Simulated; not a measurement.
# Calculated records

```cif
data_cacdi2br2
_symmetry_space_group_name_H-M 'P 1'
_symmetry_Int_Tables_number 1
_cell_length_a 4.2241
_cell_length_b 4.2241
_cell_length_c 28.6086
_cell_angle_alpha 90.000
_cell_angle_beta 90.000
_cell_angle_gamma 120.000
_cell_volume 442.07
loop_
_atom_site_label
_atom_site_type_symbol
_atom_site_fract_x
_atom_site_fract_y
_atom_site_fract_z
_atom_site_occupancy
Br1 Br 0.66667 0.33333 0.31459 1
Ca2 Ca 0.00000 0.00000 0.36961 1
Br3 Br 0.33333 0.66667 0.42448 1
I4 I 0.33333 0.66667 0.56344 1
Cd5 Cd 0.66667 0.33333 0.62439 1
I6 I 0.00000 0.00000 0.68541 1
_calc_subject 'Stack of 1T-CaBr2 under 1T-CdI2, shifted by two thirds of the diagonal in a perpendicular field'
_calc_method 'plane-wave DFT, PBE-D3(BJ), built-in PAW (and 1 further level or step)'
_calc_program 'unnamed code'
_calc_settings_of_one_run 'cutoff 420 eV, 12×12×1 k-mesh, smearing width 0.02585 eV, 2 layers, stack of 1T-CaBr2 under 1T-CdI2, shifted by two thirds of the diagonal, PAW set soft 2'
_calc_cost '4 runs, 10 min in all on 4 threads of Intel Xeon at 2.50GHz (Skylake/Cascade Lake), shared host (the runs of this entry)'
_calc_notes 'The program’s warnings: xc potential rough in thin density. Semilocal functionals give gaps that are too small, and excitons are not included. Spin-orbit coupling is left out, which matters for the bands of elements this heavy.'
_calc_gap_without_field '2.42 eV'
_calc_ionisation_energy_upper_face '6.25 eV'
_calc_electron_affinity_upper_face '3.83 eV'
_calc_step_between_the_vacuum_levels '0.0261 eV'
_calc_equivalent_conductor_thickness_atoms_held '9.80 Å'
```

```cif
data_ga2te2mos2
_symmetry_space_group_name_H-M 'P 1'
_symmetry_Int_Tables_number 1
_cell_length_a 3.5490
_cell_length_b 3.5490
_cell_length_c 29.4995
_cell_angle_alpha 90.000
_cell_angle_beta 90.000
_cell_angle_gamma 120.000
_cell_volume 321.78
loop_
_atom_site_label
_atom_site_type_symbol
_atom_site_fract_x
_atom_site_fract_y
_atom_site_fract_z
_atom_site_occupancy
Te1 Te 0.33333 0.66667 0.30509 1
Mo2 Mo 0.00000 0.00000 0.36613 1
Te3 Te 0.33333 0.66667 0.42702 1
S4 S 0.66667 0.33333 0.53660 1
Ga5 Ga 0.33333 0.66667 0.57426 1
Ga6 Ga 0.33333 0.66667 0.65721 1
S7 S 0.66667 0.33333 0.69491 1
_calc_subject 'Stack of 2H-MoTe2 under Ga2S2, shifted by a third of the diagonal in a perpendicular field'
_calc_method 'plane-wave DFT, PBE-D3(BJ), built-in PAW (and 1 further level or step)'
_calc_program 'unnamed code'
_calc_settings_of_one_run 'cutoff 420 eV, 18×18×1 k-mesh, smearing width 0.02585 eV, 2 layers, stack of 2H-MoTe2 under Ga2S2, shifted by a third of the diagonal, PAW set soft 2'
_calc_cost '4 runs, 11 min in all on 4 threads of Intel Xeon at 2.50GHz (Skylake/Cascade Lake), shared host (the runs of this entry)'
_calc_notes 'The program’s warnings: xc potential rough in thin density. Semilocal functionals give gaps that are too small, and excitons are not included. Spin-orbit coupling is left out, which matters for the bands of elements this heavy.'
_calc_gap_without_field '1.06 eV'
_calc_ionisation_energy_upper_face '4.87 eV'
_calc_electron_affinity_upper_face '3.81 eV'
_calc_equivalent_conductor_thickness_atoms_held '12.7 Å'
```

```cif
data_znnis2o
_symmetry_space_group_name_H-M 'P 1'
_symmetry_Int_Tables_number 1
_cell_length_a 3.2990
_cell_length_b 3.2990
_cell_length_c 23.1160
_cell_angle_alpha 90.000
_cell_angle_beta 90.000
_cell_angle_gamma 120.000
_cell_volume 217.88
loop_
_atom_site_label
_atom_site_type_symbol
_atom_site_fract_x
_atom_site_fract_y
_atom_site_fract_z
_atom_site_occupancy
O1 O 0.66667 0.33333 0.38934 1
Zn2 Zn 0.33333 0.66667 0.39200 1
S3 S 0.00000 0.00000 0.50807 1
Ni4 Ni 0.33333 0.66667 0.55923 1
S5 S 0.66667 0.33333 0.61066 1
_calc_subject 'Stack of honeycomb ZnO under 1T-NiS2, shifted by a third of the diagonal in a perpendicular field'
_calc_method 'plane-wave DFT, PBE-D3(BJ), built-in PAW (and 1 further level or step)'
_calc_program 'unnamed code'
_calc_settings_of_one_run 'cutoff 420 eV, 18×18×1 k-mesh, smearing width 0.02585 eV, 2 layers, PAW set soft 2'
_calc_cost '4 runs, 7.9 min in all on 2 threads of Intel Xeon at 2.50GHz (Skylake/Cascade Lake), shared host (the runs of this entry)'
_calc_notes 'This run has no spin polarisation, although Ni can carry a moment. The program’s warnings: xc potential rough in thin density. Semilocal functionals give gaps that are too small, and excitons are not included. The main runs have no spin polarisation; a magnetic state could lie lower and would change these results.'
_calc_gap_without_field '0.548 eV'
_calc_ionisation_energy_upper_face '5.72 eV'
_calc_electron_affinity_upper_face '5.17 eV'
_calc_step_between_the_vacuum_levels '0.248 eV'
_calc_equivalent_conductor_thickness_atoms_held '6.88 Å'
```

[Logs are printed without paths, hosts, clocks, repeated set-up lines and the standing remarks that a program may print on its own settings, such as how far it seeks lower states.]

[Hosts, paths, dates, database ids (printed as entryN), source tags and the programs' standing remarks are cut or masked in the printed files.]

[Maps of the electrostatic potential energy from the program leave out the sawtooth potential of an applied field or a dipole correction, so their vacuum need not be flat; planar profiles and work functions include it.]
